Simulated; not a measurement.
# The H-GeGe-H chair bilayer (AA) between two gates, part 2 of 3

How do the bands of the H-GeGe-H chair bilayer (AA) follow a displacement field between two gates?

Plane-wave DFT, PBE-D3(BJ), built-in PAW.

So far. Step 2 (Relaxing the slab): The lattice constant a goes from 3.960 to 4.046 Å.

### 3. Gated layer, displacement field 0, start network

The slab is cut off from its images along the normal. Two sheets of opposite charge stand for the gates, so the stack stays neutral in a displacement field; barriers ahead of the sheets keep electrons from leaking to them. The uncharged case sets the zero.

The cell differs from the one that the last finished run ended in (c 50.840 → 48.595 Å).

Contents of input.yaml:

```yaml
crystal:
  lattice:
    - [4.0458114069, 0.0, 0.0]
    - [-2.0229057035, 3.5037754573, 0.0]
    - [0.0, 0.0, 48.5946289032]
  atoms:
    - { symbol: H, position: [0.6666666667, 0.3333333333, 0.4105391985] }
    - { symbol: Ge, position: [0.6666666667, 0.3333333333, 0.4424483047] }
    - { symbol: Ge, position: [0.3333333333, 0.6666666667, 0.457594538] }
    - { symbol: H, position: [0.3333333333, 0.6666666667, 0.4894280727] }
    - { symbol: H, position: [0.6666666667, 0.3333333333, 0.5105719273] }
    - { symbol: Ge, position: [0.6666666667, 0.3333333333, 0.542405462] }
    - { symbol: Ge, position: [0.3333333333, 0.6666666667, 0.5575516953] }
    - { symbol: H, position: [0.3333333333, 0.6666666667, 0.5894608015] }
  periodic: [true, true, false]
  symmetry: { detect: true }
kpoints:
  mp_grid: { grid: [24, 24, 1] }
  band_path:
    path: [[0, 0, 0], [0.5, 0, 0], [0.33333333, 0.33333333, 0], [0, 0, 0]]
    npoints: 16
hamiltonian:
  xc: pbe
  dispersion: d3bj
scf:
  occupations: { method: fermi_dirac, width: 0.02585 }
  convergence: { dr2_threshold: 1.0e-10 }
output:
  forces: true
  eigenvalues: true
  dos: { projected: true, e_range: [-3, 3], de: 0.01 }
  write_potential: true
  write_density: true
  volumetric_format: npy
  elf: true
external_charges:
  - { charge: 0, barrier: 10, axis: 3, height: 32.145, sigma: 0.25 }
  - { charge: 0, barrier: 10, axis: 3, height: 16.45, sigma: 0.25 }
```

Command:

```
$ dft run input.yaml --threads 4 --pin off --max-ram 8192MiB --backend cpu --events-out ev --progress --plain --runs-dir out
```

Numbers of over 12 decimals in the logs are rounded to 6 here.

The log of the run:

```text
[...]
Crystal: 8 atoms, lattice volume = 688.859 Å³
Basis set: ecut = 420 eV, 13495 PW (Γ), exchange–correlation on 60×60×720 points (8 copies of the dense FFT grid, shifted against one another)
Bands: 38, of which v1, the nominal top of the filled ones, is band 30 counted from 1 (29 counted from 0)
Symmetry: 6 space group operations
k-points: 61 of 576 (time reversal used)
[...]
SCF iter   1: F=—  HF=-17243.451330 eV  |F-HF|=—  |Δ(HF+E_count)|=         —  Δρ=8.78e-4  dr2=3.23e-2  ethr=1.77e-3  ⟨swp⟩=12.9  Hψ=14561  notcnv=0  defer=9
[...]
SCF iter  11: F=-17243.442666 eV  HF=-17243.442666 eV  |F-HF|=7.91e-9  |Δ(HF+E_count)|=   1.04e-9  Δρ=6.10e-8  dr2=4.78e-11  ethr=1.00e-12  ⟨swp⟩=21.3  Hψ=18450  notcnv=0
SCF 1 converged in 11 iterations: F = -17243.442666 eV  dr2 = 4.78e-11
[...]
NSCF: frozen V_eff on 49 k-points
[...]
SCF converged after 11 iterations
Free energy (F): -17243.442666 eV
[...]
Internal energy: -17243.442666 eV  (E = F + TS)
E sigma→0 (E₀):  -17243.442666 eV
Fermi energy:    -4.386129 eV
[...]
--- Forces (eV/Å), atoms and charges each counted from 1 ---
  atom   1  H      0.00000000     0.00000000     0.00099613
  atom   2  Ge    -0.00000000     0.00000000    -0.00028884
  atom   3  Ge     0.00000000    -0.00000000     0.00022257
  atom   4  H      0.00000000     0.00000000    -0.00071845
  atom   5  H     -0.00000000    -0.00000000     0.00071859
  atom   6  Ge     0.00000000     0.00000000    -0.00022284
  atom   7  Ge    -0.00000000    -0.00000000     0.00028841
  atom   8  H      0.00000000     0.00000000    -0.00099536
  external charge   1     0.00000000     0.00000000     0.00044763
  external charge   2     0.00000000     0.00000000    -0.00044813
  max |Σ_I F_I| component, the external charges' with the atoms': 2.94e-7 eV/Å
--- Band table (eV; the first three rows and the last of 61) ---
  k-point 0: bands = [... 26 lower, -4.9450, -4.9450, -4.8923, -4.8923, -3.9137, -3.6330, -0.9237, -0.7879, ... 4 higher]
  k-point 1: bands = [... 26 lower, -5.2357, -5.1980, -4.9870, -4.9337, -3.5839, -3.3833, -0.9782, -0.8465, ... 4 higher]
  k-point 2: bands = [... 26 lower, -5.8229, -5.6806, -5.1034, -5.0487, -3.0603, -2.9300, -1.0600, -0.9412, ... 4 higher]
  k-point 60: bands = [... 26 lower, -8.2108, -8.1228, -7.7225, -7.7225, -1.1133, -0.9086, -0.9086, -0.0541, ... 4 higher]
```

The job ended after 50 s (4 threads of Intel Xeon Platinum 8488C (Sapphire Rapids), shared host; peak memory 1.9 GiB; 3.3 min of CPU time).

Numbers from this step:

```
gap on the k-mesh                                                                   : 0.9785 eV
gap along the path                                                                  : 0.9785 eV
smallest direct gap along the path                                                  : 0.9785 eV
gap, the smaller of path and mesh                                                   : 0.9785 eV
potential beyond the upper barrier and gate, less the barrier, from the Fermi level : 4.386 eV
```

Running mean over a fixed 2.6 Å (it still follows the layers) of the planar mean; beyond a gate it holds the 10 eV model barrier. The electron's electrostatic potential energy less the Fermi level by z:

z (Å), electron's electrostatic potential energy less the Fermi level (eV) and a bar from the least value:
```
        4       14.4 ##############################
        5       14.4 ##############################
        6       14.4 ##############################
        7       14.4 ##############################
        8       14.4 ##############################
        9       14.4 ##############################
       10       14.4 ##############################
       11       14.4 ##############################
       12       14.4 ##############################
       13       14.4 ##############################
       14       14.4 ##############################
       15       14.2 ##############################
       16       11.1 #########################
       17        7.2 ###################
       18        4.4 ###############
       19        3.7 ##############
       20        1.6 ##########
       21       -3.3 ###
       22       -5.1 
       23       -2.1 #####
       24        1.8 ###########
       25        0.6 #########
       26       -3.9 ##
       27       -4.9 
       28       -1.3 ######
       29        3.0 ############
       30        4.1 ##############
       31        5.1 ################
       32        8.8 #####################
       33       12.7 ###########################
       34       14.4 ##############################
       35       14.4 ##############################
       36       14.4 ##############################
       37       14.4 ##############################
       38       14.4 ##############################
       39       14.4 ##############################
       40       14.4 ##############################
       41       14.4 ##############################
       42       14.4 ##############################
       43       14.4 ##############################
       44       14.4 ##############################
```

The density of states has structure finer than the step of the table below, so its rows give means over 0.2 eV, whole bins alone (the curve runs from -3 to 2.47 eV). Peaks (eV: height): -2.08: 3.56, 2.01: 2.64.

Density of states against energy, zero at the Fermi level of the run, which the smearing sets inside the gap; means over each step:

| energy (eV) | density of states (states/eV a cell) |
| --- | --- |
| -2.8 | 3.26 |
| -2.6 | 2.99 |
| -2.4 | 2.40 |
| -2.2 | 2.67 |
| -2.0 | 2.88 |
| -1.8 | 1.91 |
| -1.6 | 1.51 |
| -1.4 | 1.26 |
| -1.2 | 1.07 |
| -1.0 | 0.925 |
| -0.8 | 0.809 |
| -0.6 | 0.519 |
| -0.4 | 0 |
| -0.2 | 0 |
| 0.0 | 0 |
| 0.2 | 0 |
| 0.4 | 3.9e-4 |
| 0.6 | 0.0244 |
| 0.8 | 0.0732 |
| 1.0 | 0.133 |
| 1.2 | 0.163 |
| 1.4 | 1.18 |
| 1.6 | 1.84 |
| 1.8 | 2.36 |
| 2.0 | 2.49 |
| 2.2 | 1.84 |

Projected DOS per atom over height of the atomic layer and energy from the Fermi level. Layers: H Ge Ge H H Ge Ge H from below.

Ten even steps from '0' (0.000 states/eV) to '9' (0.726 states/eV), each cell a mean:
```
04500540
06700760
07800870
06600660
03300330
00000000
00000000
00000000
00000000
00000000
00000000
00000000
01100110
02200220
03300330
04400440
05500550
07700770
09900990
07700770
18822881
28833882
```
Columns: height of the atomic layer (Å) from 19.9 to 28.6 (not evenly spaced); rows upwards: energy from the Fermi level (eV) from -2.98 to 2.47.

Electronic bands along the path, in eV, zero at the Fermi level of the run, which the smearing sets inside the gap:

| point | band 27 | band 28 | band 29 | band 30 | band 31 | band 32 | band 33 | band 34 |
| --- | --- | --- | --- | --- | --- | --- | --- | --- |
| Γ | -0.56 | -0.56 | -0.51 | -0.51 | 0.47 | 0.75 | 3.46 | 3.60 |
| halfway | -3.13 | -2.65 | -1.48 | -1.41 | 1.66 | 1.91 | 3.43 | 4.05 |
| M | -3.45 | -3.20 | -2.08 | -2.02 | 1.35 | 1.43 | 3.11 | 3.50 |
| halfway | -3.56 | -3.23 | -2.98 | -2.95 | 2.84 | 2.98 | 3.45 | 3.61 |
| K | -3.82 | -3.74 | -3.34 | -3.34 | 3.27 | 3.48 | 3.48 | 4.33 |
| halfway | -3.17 | -2.84 | -2.16 | -2.05 | 3.12 | 3.18 | 3.30 | 3.39 |
| Γ | -0.56 | -0.56 | -0.51 | -0.51 | 0.47 | 0.75 | 3.46 | 3.60 |

Electrostatic potential energy in the ca plane at fractional y = 0.333, with atoms of H and Ge within 0.2 Å of it. With pseudopotentials it is smooth inside the atoms' cores, unlike the true potential.

Ten even steps from '0' (-40 eV) to '9' (10 eV), each cell a mean:
```
99999999999887777777777656677777777765567777
99999999999887777777775312467777777642136777
99999999999887777775353000157777634410014677
99999999999887777773033000157777601410003677
99999999999887777776454100257777745520014677
99999999999887777777776423567777777642246777
99999999999887777777777666677777777766667777
99999999999887777777777777667777777777766777
99999999999887777777777776667777777777766677
99999999999887777777777776667777777777766677
99999999999887777777777777677777777777767777
```
Columns run along c (16.0 Å, from fractional 0.26 to 0.59 of the cell; values clipped at the 3rd and 97th percentile), rows up along a (4.0 Å). Atoms in or near the plane, at fractional coordinates: H at (0.41, 0.67), Ge at (0.44, 0.67), H at (0.51, 0.67), Ge at (0.54, 0.67).

Valence density in the ca plane at fractional y = 0.333, with atoms of H and Ge within 0.2 Å of it. It is the smooth field of the valence electrons, not physical close to the nuclei.

Ten steps, logarithmic in the rise over the least value, from '0' (0 e/Å³) to '9' (37 e/Å³), each cell a mean:
```
00000000000000000000000111100000000001111000
00000000000000000000111233110000001113321000
00000000000000000001222587310000122237841000
00000000000000000002322698410000133259952000
00000000000000000001222476310000022236741000
00000000000000000000011222110000001112221000
00000000000000000000000011100000000001111000
00000000000000000000000001100000000000110000
00000000000000000000000000100000000000010000
00000000000000000000000000100000000000010000
00000000000000000000000001100000000000110000
```
Columns run along c (16.0 Å, from fractional 0.26 to 0.59 of the cell), rows up along a (4.0 Å). Atoms in or near the plane, at fractional coordinates: H at (0.41, 0.67), Ge at (0.44, 0.67), H at (0.51, 0.67), Ge at (0.54, 0.67).

ELF in the ca plane at fractional y = 0.333, with atoms of H and Ge within 0.2 Å of it. It is the smooth field of the valence electrons, not physical close to the nuclei.

Values in units of 1e-1, 6 rows by 16 columns, each cell a mean:
```
0.0 0.0 0.0 0.0 0.0 2.3 7.9 7.6 3.9 5.4 2.5 1.6 6.0 3.9 5.5 2.0
0.0 0.0 0.0 0.0 0.2 5.9 9.9 9.8 2.8 2.2 2.4 5.3 9.4 1.9 2.8 2.1
0.0 0.0 0.0 0.0 0.2 5.3 9.8 9.7 3.1 2.9 2.5 4.5 9.2 2.3 3.4 2.1
0.0 0.0 0.0 0.0 0.0 1.2 5.7 5.5 3.9 6.1 2.6 0.9 3.9 4.2 6.0 2.1
0.0 0.0 0.0 0.0 0.0 0.0 0.1 0.3 2.7 5.0 3.0 2.0 0.3 3.3 4.7 3.1
0.0 0.0 0.0 0.0 0.0 0.0 0.6 0.8 3.1 5.6 2.8 1.4 0.5 3.7 5.3 2.8
```
Columns run along c (16.0 Å, from fractional 0.26 to 0.59 of the cell), rows up along a (4.0 Å). Atoms in or near the plane, at fractional coordinates: H at (0.41, 0.67), Ge at (0.44, 0.67), H at (0.51, 0.67), Ge at (0.54, 0.67).

The gap, the smaller of path and mesh, is 0.979 eV.

### 4. Gated layer, displacement field 0.905 V/nm

input.yaml: that of step 3 with these lines changed.

```diff
@@ -30,3 +30,2 @@
   eigenvalues: true
-  dos: { projected: true, e_range: [-3, 3], de: 0.01 }
   write_potential: true
@@ -34,5 +33,6 @@
   volumetric_format: npy
-  elf: true
 external_charges:
   - { charge: 0, barrier: 10, axis: 3, height: 32.145, sigma: 0.25 }
+  - { charge: -0.007088, axis: 3, height: 33.645, sigma: 0.5 }
   - { charge: 0, barrier: 10, axis: 3, height: 16.45, sigma: 0.25 }
+  - { charge: 0.007088, axis: 3, height: 14.95, sigma: 0.5 }
```

The log of the run:

```text
[...]
Crystal: 8 atoms, lattice volume = 688.859 Å³
Basis set: ecut = 420 eV, 13495 PW (Γ), exchange–correlation on 60×60×720 points (8 copies of the dense FFT grid, shifted against one another)
Bands: 38, of which v1, the nominal top of the filled ones, is band 30 counted from 1 (29 counted from 0)
Symmetry: 6 space group operations
k-points: 61 of 576 (time reversal used)
[...]
SCF iter   1: F=—  HF=-17244.411919 eV  |F-HF|=—  |Δ(HF+E_count)|=         —  Δρ=2.44e-2  dr2=3.48e0  ethr=3.10e-3  ⟨swp⟩=13.8  Hψ=15138  notcnv=0
[...]
SCF iter  12: F=-17243.439244 eV  HF=-17243.439244 eV  |F-HF|=2.79e-9  |Δ(HF+E_count)|=   9.57e-9  Δρ=1.25e-7  dr2=8.61e-11  ethr=1.00e-12  ⟨swp⟩=21.2  Hψ=22022  notcnv=0
SCF 1 converged in 12 iterations: F = -17243.439244 eV  dr2 = 8.61e-11
[...]
SCF converged after 12 iterations
Free energy (F): -17243.439244 eV
[...]
Internal energy: -17243.439244 eV  (E = F + TS)
E sigma→0 (E₀):  -17243.439244 eV
Fermi energy:    -4.375847 eV
[...]
--- Forces (eV/Å), atoms and charges each counted from 1 ---
  atom   1  H     -0.00000000     0.00000000    -0.01363707
  atom   2  Ge     0.00000000     0.00000000     0.01493037
  atom   3  Ge     0.00000000    -0.00000000     0.01131536
  atom   4  H      0.00000000     0.00000000    -0.01240921
  atom   5  H      0.00000000    -0.00000000    -0.01151657
  atom   6  Ge     0.00000000     0.00000000     0.01102382
  atom   7  Ge     0.00000000    -0.00000000     0.01527704
  atom   8  H      0.00000000    -0.00000000    -0.01489224
  external charge   1     0.00000000     0.00000000     0.00040383
  external charge   2     0.00000000     0.00000000    -0.00032071
  external charge   3     0.00000000     0.00000000    -0.00049736
  external charge   4     0.00000000     0.00000000     0.00032060
  max |Σ_I F_I| component, the external charges' with the atoms': 2.14e-6 eV/Å
--- Band table (eV; the first three rows and the last of 61) ---
  k-point 0: bands = [... 26 lower, -4.9801, -4.9801, -4.8582, -4.8582, -3.9242, -3.6238, -0.9666, -0.8246, ... 4 higher]
  k-point 1: bands = [... 26 lower, -5.2744, -5.1604, -5.0219, -4.8999, -3.5980, -3.3705, -1.0174, -0.8458, ... 4 higher]
  k-point 2: bands = [... 26 lower, -5.8399, -5.6642, -5.1379, -5.0152, -3.0805, -2.9112, -1.0971, -0.9229, ... 4 higher]
  k-point 60: bands = [... 26 lower, -8.2377, -8.0969, -7.7381, -7.6969, -1.1170, -0.9145, -0.9095, -0.0530, ... 4 higher]
```

The job ended after 54 s (4 threads; peak memory 1.8 GiB).

Numbers from this step:

* gap along the path: 0.9340 eV
* smallest direct gap along the path: 0.9340 eV
* gap, the smaller of path and mesh: 0.9340 eV
* potential beyond the upper barrier and gate, less the barrier, from the Fermi level: 4.884 eV

The electronic bands at the labelled points (eV, zero at the Fermi level of the run, which the smearing sets inside the gap):

| point | band 27 | band 28 | band 29 | band 30 | band 31 | band 32 | band 33 | band 34 |
| --- | --- | --- | --- | --- | --- | --- | --- | --- |
| Γ | -0.60 | -0.60 | -0.48 | -0.48 | 0.45 | 0.75 | 3.41 | 3.55 |
| halfway | -3.13 | -2.66 | -1.52 | -1.39 | 1.64 | 1.91 | 3.41 | 4.03 |
| M | -3.47 | -3.20 | -2.12 | -2.00 | 1.31 | 1.45 | 3.09 | 3.49 |
| halfway | -3.58 | -3.23 | -3.03 | -2.92 | 2.82 | 2.97 | 3.44 | 3.61 |
| K | -3.86 | -3.72 | -3.36 | -3.32 | 3.26 | 3.46 | 3.47 | 4.32 |
| halfway | -3.17 | -2.85 | -2.19 | -2.04 | 3.10 | 3.14 | 3.32 | 3.38 |
| Γ | -0.60 | -0.60 | -0.48 | -0.48 | 0.45 | 0.75 | 3.41 | 3.55 |

The gap, the smaller of path and mesh, is 0.934 eV.

### 5. Gated layer, displacement field 1.81 V/nm

input.yaml: that of step 4 with these lines changed.

```diff
@@ -35,4 +35,4 @@
   - { charge: 0, barrier: 10, axis: 3, height: 32.145, sigma: 0.25 }
-  - { charge: -0.007088, axis: 3, height: 33.645, sigma: 0.5 }
+  - { charge: -0.014176, axis: 3, height: 33.645, sigma: 0.5 }
   - { charge: 0, barrier: 10, axis: 3, height: 16.45, sigma: 0.25 }
-  - { charge: 0.007088, axis: 3, height: 14.95, sigma: 0.5 }
+  - { charge: 0.014176, axis: 3, height: 14.95, sigma: 0.5 }
```

The log of the run:

```text
[...]
Crystal: 8 atoms, lattice volume = 688.859 Å³
Basis set: ecut = 420 eV, 13495 PW (Γ), exchange–correlation on 60×60×720 points (8 copies of the dense FFT grid, shifted against one another)
Bands: 38, of which v1, the nominal top of the filled ones, is band 30 counted from 1 (29 counted from 0)
Symmetry: 6 space group operations
k-points: 61 of 576 (time reversal used)
[...]
--- Band table (eV; the first three rows and the last of 61) ---
  k-point 0: bands = [... 26 lower, -5.0337, -5.0337, -4.8078, -4.8078, -3.9523, -3.5994, -1.0661, -0.8788, ... 4 higher]
  k-point 1: bands = [... 26 lower, -5.3281, -5.1097, -5.0755, -4.8495, -3.6330, -3.3392, -1.1057, -0.8784, ... 4 higher]
  k-point 2: bands = [... 26 lower, -5.8782, -5.6278, -5.1913, -4.9650, -3.1240, -2.8716, -1.1757, -0.9091, ... 4 higher]
  k-point 60: bands = [... 26 lower, -8.2813, -8.0505, -7.7436, -7.6627, -1.1280, -0.9270, -0.9173, -0.0494, ... 4 higher]
[key lines of the parts left out:]
SCF converged after 13 iterations
Free energy (F): -17243.428980 eV
Fermi energy:    -4.364799 eV
```

Elapsed: 57 s, on 4 threads; peak memory 1.8 GiB.

The gap, the smaller of path and mesh, is 0.856 eV.

### 6. Gated layer, displacement field 2.71 V/nm

input.yaml: that of step 5 with these lines changed.

```diff
@@ -35,4 +35,4 @@
   - { charge: 0, barrier: 10, axis: 3, height: 32.145, sigma: 0.25 }
-  - { charge: -0.014176, axis: 3, height: 33.645, sigma: 0.5 }
+  - { charge: -0.021263, axis: 3, height: 33.645, sigma: 0.5 }
   - { charge: 0, barrier: 10, axis: 3, height: 16.45, sigma: 0.25 }
-  - { charge: 0.014176, axis: 3, height: 14.95, sigma: 0.5 }
+  - { charge: 0.021263, axis: 3, height: 14.95, sigma: 0.5 }
```

The log of the run:

```text
[...]
Crystal: 8 atoms, lattice volume = 688.859 Å³
Basis set: ecut = 420 eV, 13495 PW (Γ), exchange–correlation on 60×60×720 points (8 copies of the dense FFT grid, shifted against one another)
Bands: 38, of which v1, the nominal top of the filled ones, is band 30 counted from 1 (29 counted from 0)
Symmetry: 6 space group operations
k-points: 61 of 576 (time reversal used)
[...]
--- Band table (eV; the first three rows and the last of 61) ---
  k-point 0: bands = [... 26 lower, -5.0901, -5.0901, -4.7567, -4.7567, -3.9919, -3.5658, -1.1917, -0.9355, ... 4 higher]
  k-point 1: bands = [... 26 lower, -5.3837, -5.1319, -5.0591, -4.7984, -3.6788, -3.2996, -1.2193, -0.9354, ... 4 higher]
  k-point 2: bands = [... 26 lower, -5.9244, -5.5848, -5.2477, -4.9139, -3.1758, -2.8265, -1.2746, -0.9336, ... 4 higher]
  k-point 60: bands = [... 26 lower, -8.3003, -8.0010, -7.7399, -7.6217, -1.1459, -0.9459, -0.9321, -0.0438, ... 4 higher]
[key lines of the parts left out:]
SCF converged after 13 iterations
Free energy (F): -17243.411876 eV
Fermi energy:    -4.359057 eV
```

Wall time 53 s (4 threads); peak memory 1.8 GiB.

The electronic bands at the labelled points (eV, zero at the Fermi level of the run, which the smearing sets inside the gap):

| point | band 27 | band 28 | band 29 | band 30 | band 31 | band 32 | band 33 | band 34 |
| --- | --- | --- | --- | --- | --- | --- | --- | --- |
| Γ | -0.73 | -0.73 | -0.40 | -0.40 | 0.37 | 0.79 | 3.17 | 3.42 |
| halfway | -3.09 | -2.65 | -1.64 | -1.31 | 1.54 | 1.96 | 3.31 | 3.96 |
| M | -3.53 | -3.15 | -2.25 | -1.91 | 1.20 | 1.52 | 3.03 | 3.46 |
| halfway | -3.63 | -3.20 | -3.14 | -2.84 | 2.74 | 2.95 | 3.42 | 3.61 |
| K | -3.94 | -3.64 | -3.38 | -3.26 | 3.21 | 3.41 | 3.43 | 4.32 |
| halfway | -3.14 | -2.84 | -2.30 | -1.96 | 2.99 | 3.04 | 3.35 | 3.41 |
| Γ | -0.73 | -0.73 | -0.40 | -0.40 | 0.37 | 0.79 | 3.17 | 3.42 |

The gap, the smaller of path and mesh, is 0.765 eV.

(Part 2 of 3 ends here.)

[Logs are printed without paths, hosts, clocks, repeated set-up lines and the standing remarks that a program may print on its own settings, such as how far it seeks lower states.]

[Hosts, paths, dates, database ids (printed as entryN), source tags and the programs' standing remarks are cut or masked in the printed files.]

[Maps of the electrostatic potential energy from the program leave out the sawtooth potential of an applied field or a dipole correction, so their vacuum need not be flat; planar profiles and work functions include it.]
